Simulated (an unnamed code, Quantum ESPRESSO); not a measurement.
## GaBAs2 (invented, CuAu-ordered zincblende type): band edges in two programs

Wanted: the same band-edge quantities of GaBAs2 (invented, CuAu-ordered zincblende type) from two programs at one cell.

Main program and level: Quantum ESPRESSO 7.5 and the unnamed code; DFT PBE, scalar-relativistic, plane waves, SSSP efficiency pseudopotentials, in the first sound run; inputs show where later runs differ.

**1. Set-up**

It takes space group P-4m2 (No. 115, tetragonal). The conventional cell has a = 3.694 Å, b = 3.694 Å, c = 5.416 Å, α = 90.00°, β = 90.00°, γ = 90.00°. Nearest to B lie 4 As at 2.18 Å. Nearest to Ga lie 4 As at 2.42 Å. As has 2 B at 2.18 Å and 2 Ga at 2.42 Å nearest. Farther neighbours are not listed.

**2. Ground state, Quantum ESPRESSO**

The self-consistent density of the unstrained cell, on which its band runs build.

File scf.in:

```
&CONTROL
  calculation = 'scf'
  prefix      = 'x'
  outdir      = './tmp'
  pseudo_dir  = './pseudo'
  tprnfor     = .true.
  tstress     = .true.
/
&SYSTEM
  ibrav       = 0
  nat         = 4
  ntyp        = 3
  ecutwfc     = 60.0
  ecutrho     = 480.0
  occupations = 'fixed'
  nbnd        = 15
/
&ELECTRONS
  conv_thr         = 1.0d-12
  mixing_beta      = 0.7
  electron_maxstep = 100
/
ATOMIC_SPECIES
 B      10.8100  B.upf
 Ga     69.7230  Ga.upf
 As     74.9216  As.upf
CELL_PARAMETERS angstrom
     3.693808353    0.000000000    0.000000000
     0.000000000    3.693808353    0.000000000
     0.000000000    0.000000000    5.415677181
ATOMIC_POSITIONS crystal
 B      0.000000000   0.000000000   0.000000000
 Ga     0.500000000   0.500000000   0.500000000
 As     0.000000000   0.500000000   0.212161112
 As     0.500000000   0.000000000   0.787838888
K_POINTS automatic
 6 6 6 0 0 0
```

Started as:

```console
OMP_NUM_THREADS=1 mpirun -n 4 pw.x -nk 4 -in scf.in > scf.out
```

What it wrote:

```text
Program PWSCF v.7.5

     This program is part of the open-source Quantum ESPRESSO suite
     for quantum simulation of materials; please cite
         "P. Giannozzi et al., J. Phys.:Condens. Matter 21 395502 (2009);
         "P. Giannozzi et al., J. Phys.:Condens. Matter 29 465901 (2017);
         "P. Giannozzi et al., J. Chem. Phys. 152 154105 (2020);
     in publications or presentations arising from this work. More details at

     file Ga.upf: wavefunction(s)  4S renormalized
     Message from routine setup:
     using ibrav=0 with symmetry is DISCOURAGED, use correct ibrav instead

     G-vector sticks info
     --------------------
     sticks:   dense  smooth     PW     G-vecs:    dense   smooth      PW
     Sum        1869     941    277                88587    31303    5111

     Using Slab Decomposition

     bravais-lattice index     =            0
     lattice parameter (alat)  =       6.9803  a.u.
     unit-cell volume          =     498.6526 (a.u.)^3
     number of atoms/cell      =            4
     number of atomic types    =            3
     number of electrons       =        26.00
     number of Kohn-Sham states=           15
     kinetic-energy cutoff     =      60.0000  Ry
     charge density cutoff     =     480.0000  Ry
     scf convergence threshold =      1.0E-12
     mixing beta               =       0.7000
     number of iterations used =            8  plain     mixing
     Exchange-correlation= PBE
                           (   1   4   3   4   0   0   0)

     celldm(1)=   6.980286  celldm(2)=   0.000000  celldm(3)=   0.000000
     celldm(4)=   0.000000  celldm(5)=   0.000000  celldm(6)=   0.000000

     crystal axes: (cart. coord. in units of alat)
               a(1) = (   1.000000   0.000000   0.000000 )
               a(2) = (   0.000000   1.000000   0.000000 )
               a(3) = (   0.000000   0.000000   1.466150 )

     reciprocal axes: (cart. coord. in units 2 pi/alat)
               b(1) = (  1.000000  0.000000  0.000000 )
               b(2) = (  0.000000  1.000000  0.000000 )
               b(3) = (  0.000000  0.000000  0.682058 )

     PseudoPot. # 1 for B  read from file:
     ./pseudo/B.upf
     Pseudo is Ultrasoft + core correction, Zval =  3.0
     Using radial grid of  781 points,  4 beta functions with:
                l(1) =   0
                l(2) =   0
                l(3) =   1
                l(4) =   1
     Q(r) pseudized with  8 coefficients,  rinner =    1.100   1.100   1.100

     PseudoPot. # 2 for Ga read from file:
     ./pseudo/Ga.upf
     Pseudo is Projector augmented-wave + core cor, Zval = 13.0
     Shape of augmentation charge: PSQ
     Using radial grid of 1205 points,  6 beta functions with:
                l(1) =   0
                l(2) =   0
                l(3) =   1
                l(4) =   1
                l(5) =   2
                l(6) =   2
     Q(r) pseudized with 0 coefficients

     PseudoPot. # 3 for As read from file:
     ./pseudo/As.upf
     Pseudo is Ultrasoft + core correction, Zval =  5.0
     Using radial grid of 1209 points,  4 beta functions with:
                l(1) =   0
                l(2) =   0
                l(3) =   1
                l(4) =   1
     Q(r) pseudized with 0 coefficients

     atomic species   valence    mass     pseudopotential
     B                 3.00    10.81000     B ( 1.00)
     Ga               13.00    69.72300     Ga( 1.00)
     As                5.00    74.92160     As( 1.00)

      8 Sym. Ops. (no inversion) found

   Cartesian axes

     site n.     atom                  positions (alat units)
         1        B      tau(   1) = (   0.0000000   0.0000000   0.0000000  )
         2        Ga     tau(   2) = (   0.5000000   0.5000000   0.7330750  )
         3        As     tau(   3) = (   0.0000000   0.5000000   0.3110600  )
         4        As     tau(   4) = (   0.5000000   0.0000000   1.1550900  )

     number of k points=    40
                       cart. coord. in units 2pi/alat
        k(    1) = (   0.0000000   0.0000000   0.0000000), wk =   0.0092593
        k(    2) = (   0.0000000   0.0000000   0.1136764), wk =   0.0185185
        k(    3) = (   0.0000000   0.0000000   0.2273528), wk =   0.0185185
        k(    4) = (   0.0000000   0.0000000  -0.3410292), wk =   0.0092593
        k(    5) = (   0.0000000   0.1666667   0.0000000), wk =   0.0370370
        k(    6) = (   0.0000000   0.1666667   0.1136764), wk =   0.0740741
        k(    7) = (   0.0000000   0.1666667   0.2273528), wk =   0.0740741
        k(    8) = (   0.0000000   0.1666667  -0.3410292), wk =   0.0370370
        k(    9) = (   0.0000000   0.3333333   0.0000000), wk =   0.0370370
        k(   10) = (   0.0000000   0.3333333   0.1136764), wk =   0.0740741
        k(   11) = (   0.0000000   0.3333333   0.2273528), wk =   0.0740741
        k(   12) = (   0.0000000   0.3333333  -0.3410292), wk =   0.0370370
        k(   13) = (   0.0000000  -0.5000000   0.0000000), wk =   0.0185185
        k(   14) = (   0.0000000  -0.5000000   0.1136764), wk =   0.0370370
        k(   15) = (   0.0000000  -0.5000000   0.2273528), wk =   0.0370370
        k(   16) = (   0.0000000  -0.5000000  -0.3410292), wk =   0.0185185
[...]
k(   33) = (   0.3333333  -0.5000000   0.0000000), wk =   0.0370370
        k(   34) = (   0.3333333  -0.5000000   0.1136764), wk =   0.0740741
        k(   35) = (   0.3333333  -0.5000000   0.2273528), wk =   0.0740741
        k(   36) = (   0.3333333  -0.5000000  -0.3410292), wk =   0.0370370
        k(   37) = (  -0.5000000  -0.5000000   0.0000000), wk =   0.0092593
        k(   38) = (  -0.5000000  -0.5000000   0.1136764), wk =   0.0185185
        k(   39) = (  -0.5000000  -0.5000000   0.2273528), wk =   0.0185185
        k(   40) = (  -0.5000000  -0.5000000  -0.3410292), wk =   0.0092593

     Dense  grid:    88587 G-vectors     FFT dimensions: (  50,  50,  72)

     Smooth grid:    31303 G-vectors     FFT dimensions: (  36,  36,  54)

     Initial potential from superposition of free atoms

     starting charge      25.9963, renormalised to      26.0000
     Starting wfcs are   21 randomized atomic wfcs
     Checking if some PAW data can be deallocated...

     per-process dynamical memory:    65.9 Mb

     Self-consistent Calculation

     iteration #  1     ecut=    60.00 Ry     beta= 0.70
     Davidson diagonalization with overlap
     ethr =  1.00E-02,  avg # of iterations =  2.1

     Threshold (ethr) on eigenvalues was too large:
     Diagonalizing with lowered threshold

     Davidson diagonalization with overlap
     ethr =  4.38E-04,  avg # of iterations =  5.0

[...]
estimated scf accuracy    <          5.0E-11 Ry

     iteration # 14     ecut=    60.00 Ry     beta= 0.70
     Davidson diagonalization with overlap
     ethr =  1.93E-13,  avg # of iterations =  2.3

     End of self-consistent calculation

          k = 0.0000 0.0000 0.0000 (  3921 PWs)   bands (ev):

    -7.5550  -7.4369  -7.4369  -7.4047  -7.3925  -6.4331  -3.3385  -0.3061
     3.8534   3.8534   7.0690   7.6575   7.6575   8.2965   8.3526

          k = 0.0000 0.0000 0.1137 (  3945 PWs)   bands (ev):

    -7.5621  -7.4372  -7.4372  -7.4003  -7.3925  -6.3224  -3.7471   0.2683
     3.9355   3.9355   6.0791   7.2732   7.2732   8.3309   8.7369

          k = 0.0000 0.0000 0.2274 (  3917 PWs)   bands (ev):

    -7.5738  -7.4377  -7.4377  -7.3936  -7.3925  -6.0167  -4.4785   1.5070
     4.1327   4.1327   4.5460   6.6406   6.6406   8.3822   9.0351

          k = 0.0000 0.0000-0.3410 (  3906 PWs)   bands (ev):

    -7.5787  -7.4380  -7.4380  -7.3925  -7.3910  -5.7399  -4.9231   2.9086
     3.0604   4.2577   4.2577   6.3431   6.3431   8.4536   9.0389

          k = 0.0000 0.1667 0.0000 (  3927 PWs)   bands (ev):

    -7.5471  -7.4614  -7.4361  -7.3982  -7.3968  -6.1783  -3.3097  -0.1704
     2.8613   4.0466   5.5548   6.4110   7.5229   8.4881   9.9279

          k = 0.0000 0.1667 0.1137 (  3916 PWs)   bands (ev):

    -7.5537  -7.4602  -7.4363  -7.3968  -7.3951  -6.0717  -3.6560   0.2527
     2.9945   4.1206   4.8112   6.7922   7.2380   8.5230   9.7759

          k = 0.0000 0.1667 0.2274 (  3918 PWs)   bands (ev):

    -7.5648  -7.4589  -7.4368  -7.3967  -7.3898  -5.7780  -4.3140   1.1276
     3.0232   4.2593   4.2951   6.2479   6.7286   8.8696  10.2162

          k = 0.0000 0.1667-0.3410 (  3918 PWs)   bands (ev):

    -7.5695  -7.4585  -7.4371  -7.3967  -7.3875  -5.5144  -4.7262   1.8288
     2.5070   4.4026   4.5706   5.5758   6.4813   9.0543  10.1952

          k = 0.0000 0.3333 0.0000 (  3919 PWs)   bands (ev):

    -7.5401  -7.4913  -7.4344  -7.4053  -7.3875  -5.4655  -3.5609   0.2083
     2.1736   3.2345   4.5395   4.7609   7.1014   8.9706  10.9477

          k = 0.0000 0.3333 0.1137 (  3911 PWs)   bands (ev):

    -7.5451  -7.4902  -7.4346  -7.4053  -7.3855  -5.3740  -3.6965   0.1185
     2.1361   3.1852   4.5845   5.4159   7.0232   8.8352  10.2868

          k = 0.0000 0.3333 0.2274 (  3908 PWs)   bands (ev):

    -7.5540  -7.4889  -7.4350  -7.4052  -7.3818  -5.1277  -4.0379   0.1372
     1.4585   4.1401   4.6832   6.0730   6.8565   8.5105   9.9500

          k = 0.0000 0.3333-0.3410 (  3910 PWs)   bands (ev):

    -7.5581  -7.4885  -7.4352  -7.4052  -7.3800  -4.9171  -4.2983   0.2825
     1.0334   4.7382   5.2002   5.5669   6.7672   8.7942   9.7602

          k = 0.0000-0.5000 0.0000 (  3942 PWs)   bands (ev):

    -7.5454  -7.4952  -7.4335  -7.4096  -7.3820  -4.5128  -4.3856   0.9206
     1.5446   2.7554   3.6077   4.8982   6.7536   9.3241  11.4215

          k = 0.0000-0.5000 0.1137 (  3922 PWs)   bands (ev):

    -7.5488  -7.4954  -7.4337  -7.4095  -7.3804  -4.4731  -4.3474   0.5956
     0.8846   3.6502   4.1298   4.9083   6.7897   9.2050  10.9540

          k = 0.0000-0.5000 0.2274 (  3914 PWs)   bands (ev):

    -7.5555  -7.4957  -7.4340  -7.4094  -7.3774  -4.3893  -4.2653   0.1043
     0.1814   4.9288   4.9980   5.1518   6.8656   8.7114   9.5960

          k = 0.0000-0.5000-0.3410 (  3920 PWs)   bands (ev):

    -7.5588  -7.4958  -7.4342  -7.4094  -7.3758  -4.3449  -4.2210  -0.1009
    -0.0824   4.9392   5.7765   5.7944   6.9055   8.2461   8.7718

          k = 0.1667 0.1667 0.0000 (  3924 PWs)   bands (ev):

[...]
k = 0.1667 0.1667 0.1137 (  3930 PWs)   bands (ev):

[...]
k = 0.1667 0.1667 0.2274 (  3912 PWs)   bands (ev):

[...]
k = 0.1667 0.1667-0.3410 (  3898 PWs)   bands (ev):

[...]
k = 0.1667 0.3333 0.0000 (  3900 PWs)   bands (ev):

[...]
k = 0.1667 0.3333 0.1137 (  3915 PWs)   bands (ev):

[...]
k = 0.1667 0.3333 0.2274 (  3913 PWs)   bands (ev):

[...]
k = 0.1667 0.3333-0.3410 (  3912 PWs)   bands (ev):

[...]
k = 0.1667-0.5000 0.0000 (  3920 PWs)   bands (ev):

[...]
k = 0.1667-0.5000 0.1137 (  3910 PWs)   bands (ev):

[...]
k = 0.1667-0.5000 0.2274 (  3916 PWs)   bands (ev):

[...]
k = 0.1667-0.5000-0.3410 (  3948 PWs)   bands (ev):

[...]
k = 0.3333 0.3333 0.0000 (  3900 PWs)   bands (ev):

[...]
k = 0.3333 0.3333 0.1137 (  3911 PWs)   bands (ev):

[...]
k = 0.3333 0.3333 0.2274 (  3902 PWs)   bands (ev):

[...]
k = 0.3333 0.3333-0.3410 (  3904 PWs)   bands (ev):

[...]
k = 0.3333-0.5000 0.0000 (  3908 PWs)   bands (ev):

    -7.5310  -7.5139  -7.4287  -7.4188  -7.3727  -3.7291  -3.6470  -0.0574
     0.9329   3.4755   3.5642   4.0011   4.6369   8.8703   8.9249

          k = 0.3333-0.5000 0.1137 (  3902 PWs)   bands (ev):

    -7.5330  -7.5151  -7.4285  -7.4189  -7.3718  -3.7003  -3.6178  -0.0877
     0.8777   3.1329   3.3558   4.2514   4.7179   8.7559   8.9963

          k = 0.3333-0.5000 0.2274 (  3898 PWs)   bands (ev):

    -7.5369  -7.5176  -7.4280  -7.4190  -7.3701  -3.6405  -3.5570  -0.1581
     0.7394   2.7922   3.2208   4.3640   4.5017   9.5858   9.7436

          k = 0.3333-0.5000-0.3410 (  3888 PWs)   bands (ev):

    -7.5388  -7.5188  -7.4277  -7.4190  -7.3692  -3.6092  -3.5251  -0.1982
     0.6586   2.6807   3.2559   4.2817   4.3500  10.8017  10.9820

          k =-0.5000-0.5000 0.0000 (  3880 PWs)   bands (ev):

    -7.5264  -7.5264  -7.4349  -7.4071  -7.3696  -3.2921  -3.2921  -0.7205
     0.4451   3.6356   4.0012   4.0012   4.5061   8.0822   8.6286

          k =-0.5000-0.5000 0.1137 (  3896 PWs)   bands (ev):

    -7.5280  -7.5280  -7.4346  -7.4072  -7.3689  -3.2725  -3.2725  -0.6952
     0.5366   3.4897   3.7867   3.7867   4.0333   8.8534   9.1820

          k =-0.5000-0.5000 0.2274 (  3904 PWs)   bands (ev):

    -7.5310  -7.5310  -7.4341  -7.4073  -7.3675  -3.2324  -3.2324  -0.6421
     0.7636   3.2222   3.2705   3.4257   3.4257  10.5489  10.5490

          k =-0.5000-0.5000-0.3410 (  3872 PWs)   bands (ev):

    -7.5325  -7.5325  -7.4338  -7.4073  -7.3668  -3.2119  -3.2119  -0.6142
     0.9151   2.9094   3.0977   3.2682   3.2682  11.9935  11.9944

     highest occupied, lowest unoccupied level (ev):     7.6575    8.0822

!    total energy              =    -320.71428028 Ry
     estimated scf accuracy    <          8.1E-13 Ry

     The total energy is the sum of the following terms:
     one-electron contribution =    -121.72308369 Ry
     hartree contribution      =      80.61380399 Ry
     xc contribution           =     -59.52486885 Ry
     ewald contribution        =    -108.81798252 Ry
     one-center paw contrib.   =    -111.26214921 Ry

     convergence has been achieved in  14 iterations

     Forces acting on atoms (cartesian axes, Ry/au):

     atom    1 type  1   force =     0.00000000    0.00000000    0.00000000
     atom    2 type  2   force =     0.00000000    0.00000000    0.00000000
     atom    3 type  3   force =     0.00000000    0.00000000    0.00004035
     atom    4 type  3   force =     0.00000000    0.00000000   -0.00004035

     Total force =     0.000057     Total SCF correction =     0.000000

     Computing stress (Cartesian axis) and pressure

          total   stress  (Ry/bohr**3)                   (kbar)     P=       -0.43
  -0.00000237  -0.00000000   0.00000000           -0.35       -0.00        0.00
  -0.00000000  -0.00000237   0.00000000           -0.00       -0.35        0.00
   0.00000000   0.00000000  -0.00000393            0.00        0.00       -0.58

     Writing all to output data dir ./tmp/x.save/ :
     XML data file, charge density, pseudopotentials, collected wavefunctions

   JOB DONE.
```

The job ended after 33 s (4 MPI ranks of Arm Neoverse V1, shared host; peak memory 0.18 GiB).

This step gave:

```yaml
free_energy: -4363.5401 eV
energy_per_atom: -1090.8850 eV
volume_per_atom: 18.47 Å³
pressure: -0.04267 GPa
gap_on_the_ground_state_mesh: 0.4247 eV
```

At this level the gap is 0.42 eV on the k-mesh of the self-consistent run, which can miss the band edges.

(Part 1 of 6 ends here.)

[Launcher and loader lines and one remark on files are left out of these logs.]

[Logs are printed without paths, hosts, clocks, repeated set-up lines and the standing remarks that a program may print on its own settings, such as how far it seeks lower states.]

[Hosts, paths, dates, database ids (printed as entryN), source tags and the programs' standing remarks are cut or masked in the printed files.]
